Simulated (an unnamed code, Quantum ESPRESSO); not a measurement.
# CdO (001), rock salt: a film clamped to its substrate

A thin film takes the in-plane lattice of its substrate and is free along the normal. How do the free axis and the stress follow the misfit? The strained cell has c along the film normal; unstrained it is a = 3.3167 Å, b = 3.3167 Å, c = 4.6906 Å, α = 90.00°, β = 90.00°, γ = 90.00°, with 4 atoms.

Calculated with the unnamed code, PBEsol, PAW files of the set soft_1, cutoff 600 eV, Fermi–Dirac smearing 0.02 eV, k-mesh 8×8×6, no spin polarisation, no spin-orbit coupling.

Relaxed positions at 0 %:

```csv
atom,x,y,z
Cd,0.0000,0.0000,0.0000
Cd,0.5000,0.5000,0.5000
O,0.0000,0.0000,0.5000
O,0.5000,0.5000,0.0000
```

```csv
ε∥ (%),a (Å),c (Å),ε⊥ (%),"σ (GPa, tension positive)"
−3,3.2172,4.8503,3.405,−7.99
−1,3.2836,4.7411,1.077,−2.25
0,3.3167,4.6906,0.000,0.00
1,3.3499,4.6425,−1.024,1.91
2,3.3831,4.5986,−1.962,3.58
3,3.4162,4.5569,−2.850,4.99
```

**Question.** Fit both responses and give the free strain and the stress at −2 %, a row left out above.

Least squares with y = y0 + y1 ε + y2 ε² (ε in %) gives ε⊥ = −0.003 + (−1.0431) ε + (0.0311) ε² and σ = −0.01 + (2.151) ε + (−0.166) ε² GPa. The linear terms put the ratio of free to applied strain at −1.043 and the biaxial modulus at 215 GPa.

At −2 % the free strain comes out as 2.208 %. The run itself gives 2.210 %, so the estimate misses by 0.002 %; the fitted rows themselves lie up to 0.010 % off the law.

The stress comes out as −4.98 GPa. The run itself gives −4.90 GPa, so the estimate misses by 0.08 GPa; the fitted rows themselves lie up to 0.08 GPa off the law.

For a cubic crystal strained in (001), ε⊥/ε∥ = −R with R = 2C12/C11, the modulus is C11 + C12 − 2C12²/C11 = C11(1 + R/2 − R²/2), so C11 = 220 GPa and C12 = 115 GPa.

The negative ε² term means that the crystal stiffens in compression and softens in tension.

The same fit over all rows at other levels or in other programs gives the strain ratio = −1.045 with PBEsol (Quantum ESPRESSO, GBRV).

Wall times in the study that this comes from, which may hold more runs than are used here (cell relaxation, PBEsol, CdO), on shared hosts:

| program | atoms | k-mesh | cutoff | hardware | runs | wall time |
| --- | --- | --- | --- | --- | --- | --- |
| unnamed code | 2 | 10×10×10 | 600 eV | 8 threads of Arm Neoverse N1 | 1 | 2.6 s |
| unnamed code | 4 | 8×8×6 | 600 eV | 8 threads of Arm Neoverse N1 | 7 | 5.6 to 13 s each |

[Logs are printed without paths, hosts, clocks, repeated set-up lines and the standing remarks that a program may print on its own settings, such as how far it seeks lower states.]

[This study's Quantum ESPRESSO runs used version 7.5.]
